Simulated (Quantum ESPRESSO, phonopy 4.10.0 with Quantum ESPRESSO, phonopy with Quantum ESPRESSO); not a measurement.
## WSe2, 1 layer: zone-centre modes from displaced atoms

Is this structure of WSe2, 1 layer stable at the zone centre?

Method: DFT PBEsol+D3, plane waves, GBRV ultrasoft pseudopotentials (first level), in Quantum ESPRESSO 7.5.

Most raw output is cut from this account.

### 1. Set-up

The cell holds 3 atoms: 1 W and 2 Se. Cell: a = 3.280 Å, b = 3.280 Å, c = 18.360 Å, α = 90.0°, β = 90.0°, γ = 120.0°. Vacuum lies along c.

As a file:

```
W Se
1.0
     1.64000   -2.84056    0.00000
     1.64000    2.84056    0.00000
     0.00000    0.00000   18.36000
W Se
1 2
Direct
  0.33333 0.66667 0.50000
  0.66667 0.33333 0.59150
  0.66667 0.33333 0.40850
```

### 2. The level's own cell, Quantum ESPRESSO PBEsol+D3

A level has its own equilibrium cell, which is sought here; levels that aren't relaxed below take the first one's cell. Plane waves with GBRV ultrasoft potentials: the basis doesn't move with the atoms and converges with the cutoff.

File relax.py:

```python
import os
import numpy as np
from ase.io import read, write
from ase.calculators.espresso import Espresso, EspressoProfile
from ase.constraints import FixSymmetry
from ase.optimize import BFGS
from ase.filters import FrechetCellFilter

def calculator(label):
    return Espresso(profile=EspressoProfile(command='mpirun -n 4 pw.x -nk 4', pseudo_dir=os.path.abspath('pseudo')), directory=label,
                    pseudopotentials={'W': 'W.upf', 'Se': 'Se.upf'}, kpts=(9, 9, 1),
                    input_data=dict(ecutwfc=54.0, ecutrho=324.0, occupations='smearing', smearing='gaussian', degauss=0.002, conv_thr=1e-10,
                                    mixing_beta=0.7, electron_maxstep=200, tprnfor=True, tstress=True, vdw_corr='dft-d3', dftd3_version=3))

atoms = read('POSCAR')
atoms.set_constraint(FixSymmetry(atoms, symprec=1e-3))
atoms.calc = calculator('relax')
opt = BFGS(FrechetCellFilter(atoms, mask=[1, 1, 0, 0, 0, 1]), trajectory='relax.traj')
if not opt.run(fmax=0.002, steps=80):
    raise RuntimeError('relaxation not converged')
print('cell', atoms.cell.cellpar().round(4), 'volume per atom', round(atoms.get_volume() / len(atoms), 4))
```

File POSCAR:

```
W  Se
 1.0000000000000000
     1.6399999999999999   -2.8405633244129582    0.0000000000000000
     1.6399999999999999    2.8405633244129582    0.0000000000000000
     0.0000000000000000    0.0000000000000000   18.3599999999999994
 W   Se 
   1   2
Direct
  0.3333333333333333  0.6666666666666666  0.5000000000000000
  0.6666666666666666  0.3333333333333333  0.5915032679738562
  0.6666666666666666  0.3333333333333333  0.4084967320261438
```

Command:

```bash
$ python relax.py
```

Run time: 1.7 min. Hardware: 4 MPI ranks of Arm Neoverse V1, shared host; 6.8 min of CPU time.

Step by step:

```csv
step,energy less that of the first step (eV),largest force (eV/Å),volume (Å³)
1,0.0000,0.2215,171.06
2,-0.0038,0.1316,170.52
3,-0.0077,0.0770,169.14
4,-0.0078,0.0688,169.02
5,-0.0085,0.0003,168.27
```

```csv
cell as run,before,after,change
a (Å),3.280,3.253,-0.8 %
b (Å),3.280,3.253,-0.8 %
```

The relaxed structure:

```
CELL_PARAMETERS angstrom
1.62655 -2.81727 0.00000
1.62655 2.81727 0.00000
0.00000 0.00000 18.36000
ATOMIC_POSITIONS crystal
W 0.33333 0.66667 0.50000
Se 0.66667 0.33333 0.59138
Se 0.66667 0.33333 0.40862
```

Worked out from the results:

| Item | Value |
| --- | --- |
| area per atom | 3.055 Å² |

The cutoff is raised for this step, since the stress converges more slowly than the forces and a low one would shrink the cell.

### 3. Displaced cells, Quantum ESPRESSO PBEsol+D3 (own cell)

At the zone centre all cells move alike, so single atoms of the unit cell are moved, by 0.02 Å along the few directions that symmetry leaves unlike. In this tall cell the chosen directions point almost along c, so the in-plane shifts are only some thousandths of an Å and the in-plane and shear modes carry more noise.

File forces.py:

```python
import os
import numpy as np
from ase.io import read, write
from ase.calculators.espresso import Espresso, EspressoProfile
from glob import glob

def calculator(label):
    return Espresso(profile=EspressoProfile(command='mpirun -n 4 pw.x -nk 4', pseudo_dir=os.path.abspath('pseudo')), directory=label,
                    pseudopotentials={'W': 'W.upf', 'Se': 'Se.upf'}, kpts=(9, 9, 1),
                    input_data=dict(ecutwfc=40.0, ecutrho=240.0, occupations='smearing', smearing='gaussian', degauss=0.002, conv_thr=1e-10,
                                    mixing_beta=0.7, electron_maxstep=200, tprnfor=True, tstress=False, vdw_corr='dft-d3', dftd3_version=3))

forces = []
for name in sorted(glob('POSCAR-*')):
    atoms = read(name, format='vasp')
    atoms.calc = calculator(name.replace('POSCAR', 'disp'))
    forces.append(atoms.get_forces())
    print(name, 'energy', round(atoms.get_potential_energy(), 6), 'eV  largest force', round(float(abs(forces[-1]).max()), 5), 'eV/A', flush=True)
np.save('forces.npy', np.array(forces))
```

File POSCAR:

```
W  Se
 1.0000000000000000
     1.6265493994744167   -2.8172662009103364    0.0000000000000000
     1.6265493994744167    2.8172662009103364    0.0000000000000000
     0.0000000000000000    0.0000000000000000   18.3599999999999959
 W   Se 
   1   2
Direct
  0.3333333333333333  0.6666666666666666  0.5000000000000000
  0.6666666666666667  0.3333333333333333  0.5913845999999999
  0.6666666666666667  0.3333333333333333  0.4086154000000000
```

File displace.py:

```python
import phonopy
from phonopy.interface.calculator import read_crystal_structure, write_supercells_with_displacements

cell, info = read_crystal_structure('POSCAR', interface_mode='vasp')
ph = phonopy.Phonopy(cell, supercell_matrix=[1, 1, 1], primitive_matrix='P')
ph.generate_displacements(distance=0.02)
write_supercells_with_displacements('vasp', ph.supercell, ph.supercells_with_displacements)
ph.save('phonopy_disp.yaml')
print(len(ph.supercells_with_displacements), 'displaced supercells of', len(ph.supercell), 'atoms')
```

Command:

```bash
$ python displace.py
$ python forces.py
```

It took 75 s on 4 MPI ranks.

The largest force components lie between 0.31 and 0.60 eV/Å. The forces are taken at 40 Ry, well under the cutoff of the relaxation, so they carry a larger basis error.

### 4. Force constants by phonopy, Quantum ESPRESSO PBEsol+D3 (own cell)

Forces over shifts give the constants, symmetry fills in the rest, and the drift of the forces is removed so that the acoustic modes vanish at Γ.

File phonons.py:

```python
import numpy as np
import phonopy

ph = phonopy.load('phonopy_disp.yaml', produce_fc=False, is_nac=False)
f = np.load('forces.npy')
ph.forces = f - f.mean(axis=1, keepdims=True)
ph.produce_force_constants()
ph.symmetrize_force_constants()
ph.run_qpoints([[0, 0, 0]])
print('THz', np.round(ph.qpoints.frequencies[0], 3))
ph.set_irreps([0, 0, 0], degeneracy_tolerance=0.05)
ph.show_irreps()
```

Command:

```bash
$ python phonons.py
```

Numbers from this step:

```
highest optical zone-centre mode (no LO-TO term) : 312.1 cm⁻¹
lowest optical zone-centre mode                  : 175.1 cm⁻¹
```

No LO-TO term; unit eigenvectors of the mass-weighted matrix. The modes at Γ (shares of kinetic energy by element, %):

```csv
mode,frequency (cm⁻¹),W %,Se %
1,0.0,54,46
2,0.0,54,46
3,0.0,54,46
4,175.1,0,100
5,175.1,0,100
6,249.5,0,100
7,249.9,46,54
8,249.9,46,54
9,312.1,46,54
```

Displacements in mode 5 (175.1 cm⁻¹), the largest set to 1:
```
W1   0.00  0.00  0.00
Se2 -1.00  0.16  0.00
Se3  1.00 -0.16  0.00
```

Displacements in mode 6 (249.5 cm⁻¹), the largest set to 1:
```
W1   0.00  0.00  0.00
Se2  0.00  0.00  1.00
Se3  0.00  0.00 -1.00
```

The lowest optical mode at Γ lies at 175 cm⁻¹.

### 5. Relaxing the cell, Quantum ESPRESSO LDA

A level has its own equilibrium cell, which is sought here; levels that aren't relaxed below take the first one's cell. Plane waves with JTH PAW potentials: the basis doesn't move with the atoms and converges with the cutoff.

The potential files change with the level, under the same file names as before.

This step: DFT LDA, scalar-relativistic, plane waves, JTH PAW pseudopotentials (Quantum ESPRESSO 7.5).

relax.py, as its differences from that of step 2:

```diff
@@ -11,4 +11,4 @@
                     pseudopotentials={'W': 'W.upf', 'Se': 'Se.upf'}, kpts=(9, 9, 1),
-                    input_data=dict(ecutwfc=54.0, ecutrho=324.0, occupations='smearing', smearing='gaussian', degauss=0.002, conv_thr=1e-10,
-                                    mixing_beta=0.7, electron_maxstep=200, tprnfor=True, tstress=True, vdw_corr='dft-d3', dftd3_version=3))
+                    input_data=dict(ecutwfc=54.0, ecutrho=270.0, occupations='smearing', smearing='gaussian', degauss=0.002, conv_thr=1e-10,
+                                    mixing_beta=0.7, electron_maxstep=200, tprnfor=True, tstress=True))
```

POSCAR is that of step 3.

Command:

```bash
$ python relax.py
```

The job ended after 82 s (4 MPI ranks; 5.4 min of CPU time).

Step by step:

```csv
step,energy less that of the first step (eV),largest force (eV/Å),volume (Å³)
1,0.0000,0.2510,168.27
2,-0.0020,0.1718,168.03
3,-0.0036,0.0056,167.59
4,-0.0036,0.0079,167.62
5,-0.0037,0.0073,167.79
6,-0.0037,0.0026,167.82
7,-0.0037,0.0002,167.82
```

```csv
cell as run,before,after,change
a (Å),3.253,3.249,-0.1 %
b (Å),3.253,3.249,-0.1 %
```

The atoms that moved most (Å, along periodic axes as changes of fractional coordinates times the final cell, across vacuum about the mean position):

```csv
atom,dx,dy,dz,length
Se2,0.000,0.000,-0.012,0.012
Se3,0.000,0.000,0.012,0.012
```

Final coordinates:

```
CELL_PARAMETERS angstrom
1.62440 -2.81354 0.00000
1.62440 2.81354 0.00000
0.00000 0.00000 18.36000
ATOMIC_POSITIONS crystal
W 0.33333 0.66667 0.50000
Se 0.66667 0.33333 0.59072
Se 0.66667 0.33333 0.40928
```

Worked out from the results:

```
area per atom : 3.047 Å²
```

The cutoff is raised for this step, since the stress converges more slowly than the forces and a low one would shrink the cell.

### 6. Forces on displaced atoms, Quantum ESPRESSO LDA (own cell)

In this tall cell the chosen directions point almost along c, so the in-plane shifts are only some thousandths of an Å and the in-plane and shear modes carry more noise.

forces.py, as its differences from that of step 3:

```diff
@@ -9,4 +9,4 @@
                     pseudopotentials={'W': 'W.upf', 'Se': 'Se.upf'}, kpts=(9, 9, 1),
-                    input_data=dict(ecutwfc=40.0, ecutrho=240.0, occupations='smearing', smearing='gaussian', degauss=0.002, conv_thr=1e-10,
-                                    mixing_beta=0.7, electron_maxstep=200, tprnfor=True, tstress=False, vdw_corr='dft-d3', dftd3_version=3))
+                    input_data=dict(ecutwfc=40.0, ecutrho=200.0, occupations='smearing', smearing='gaussian', degauss=0.002, conv_thr=1e-10,
+                                    mixing_beta=0.7, electron_maxstep=200, tprnfor=True, tstress=False))
```

File POSCAR:

```
W  Se
 1.0000000000000000
     1.6243969108376206   -2.8135379812286905    0.0000000000000000
     1.6243969108376199    2.8135379812286900    0.0000000000000000
     0.0000000000000000    0.0000000000000000   18.3599999999999959
 W   Se 
   1   2
Direct
  0.3333333333333333  0.6666666666666666  0.5000000000000000
  0.6666666666666666  0.3333333333333333  0.5907189000000000
  0.6666666666666666  0.3333333333333333  0.4092811000000000
```

displace.py is that of step 3.

Command:

```bash
$ python displace.py
$ python forces.py
```

It took 51 s on 4 MPI ranks.

The largest force components lie between 0.32 and 0.60 eV/Å. The forces are taken at 40 Ry, well under the cutoff of the relaxation, so they carry a larger basis error.

### 7. From forces to phonons, Quantum ESPRESSO LDA (own cell)

phonons.py is that of step 4.

Command:

```bash
$ python phonons.py
```

Worked out from the results:

- highest optical zone-centre mode (no LO-TO term): 312.7 cm⁻¹
- lowest optical zone-centre mode: 176.1 cm⁻¹

No LO-TO term; unit eigenvectors of the mass-weighted matrix. Modes at Γ, with each element's share of the kinetic energy:

```csv
mode,frequency (cm⁻¹),W %,Se %
1,0.0,54,46
2,0.0,54,46
3,0.0,54,46
4,176.1,0,100
5,176.1,0,100
6,251.0,46,54
7,251.0,46,54
8,251.9,0,100
9,312.7,46,54
```

The highest optical mode goes from 312.1 cm⁻¹ in the first level to 312.7 cm⁻¹, in a cell 0.3 % smaller.

### 8. Side by side: Quantum ESPRESSO PBEsol+D3 GBRV ultrasoft 40 (own cell) and Quantum ESPRESSO LDA JTH PAW 40 (own cell)

Modes are matched by rank at each shared wavevector, so modes of unlike symmetry can be paired where their order differs.

Numbers from this step:

```
root-mean-square difference : 1.29 cm⁻¹
largest difference          : 2 cm⁻¹
```

Mode numbers are those of the first run; the acoustic modes at Γ are left out. Frequencies side by side, by row:

```csv
q (reciprocal lattice),mode,Quantum ESPRESSO PBEsol+D3 GBRV ultrasoft 40 (own cell) (cm⁻¹),Quantum ESPRESSO LDA JTH PAW 40 (own cell) (cm⁻¹)
0 0 0,4,175.1,176.1
0 0 0,5,175.1,176.1
0 0 0,6,249.5,251
0 0 0,7,249.9,251
0 0 0,8,249.9,251.9
0 0 0,9,312.1,312.7
```

The largest difference on the solved modes is 2.0 cm⁻¹, 0.64 % of the first level's highest frequency.

### 9. The ladder

Results and cost are set side by side.

Optical modes at the zone centre, no LO-TO term; the CPU times of displaced-cell rows hold their relaxation where they had one. Levels:

```csv
level,volume (Å³/atom),highest (cm⁻¹),median (cm⁻¹),lowest optical (cm⁻¹),imaginary modes,CPU time (s)
Quantum ESPRESSO PBEsol+D3 GBRV ultrasoft 40 (own cell),56.09,312.1,249.7,175.1,0,702.9
Quantum ESPRESSO LDA JTH PAW 40 (own cell),55.94,312.7,251,176.1,0,525.9
```

The highest mode spans 312.1 to 312.7 cm⁻¹ over the rows.

### 10. Results

```yaml
space_group_after_relaxation: P-6m2
highest_and_lowest_optical_mode_quantum_espresso_pbesol_d3_gbrv_ultrasoft_40_own_cell: 312 and 175 cm⁻¹
highest_and_lowest_optical_mode_quantum_espresso_lda_jth_paw_40_own_cell: 313 and 176 cm⁻¹
highest_optical_zone_centre_mode_no_lo_to_term_first_level: 312.1 cm⁻¹
```

What this shows: With Quantum ESPRESSO PBEsol+D3 the optical modes of WSe2 at the zone centre run from 175 to 312 cm⁻¹, so it is stable at Γ. Each in its own relaxed cell, Quantum ESPRESSO LDA JTH PAW 40 misses Quantum ESPRESSO PBEsol+D3 GBRV ultrasoft 40 by 0.41 % of its highest frequency (root mean square). Where modes are paired by rank, a crossing of modes can hide larger changes than these shares show. No row of the table has an imaginary mode at the zone centre; other wavevectors were not solved. These are harmonic frequencies at zero temperature: anharmonic shifts and linewidths and thermal expansion are left out. Spin-orbit coupling is left out, which can matter for the heavy elements here. The sheet is repeated along c with vacuum between and no cut of the Coulomb interaction. The cell holds a single layer. Volumes include the vacuum, so their changes are changes of area.

[Host names and launcher messages were left out of these logs when they were recorded.]

[Logs are printed without paths, hosts, clocks, repeated set-up lines and the standing remarks that a program may print on its own settings, such as how far it seeks lower states.]

[Hosts, paths, dates, database ids (printed as entryN), source tags and the programs' standing remarks are cut or masked in the printed files.]
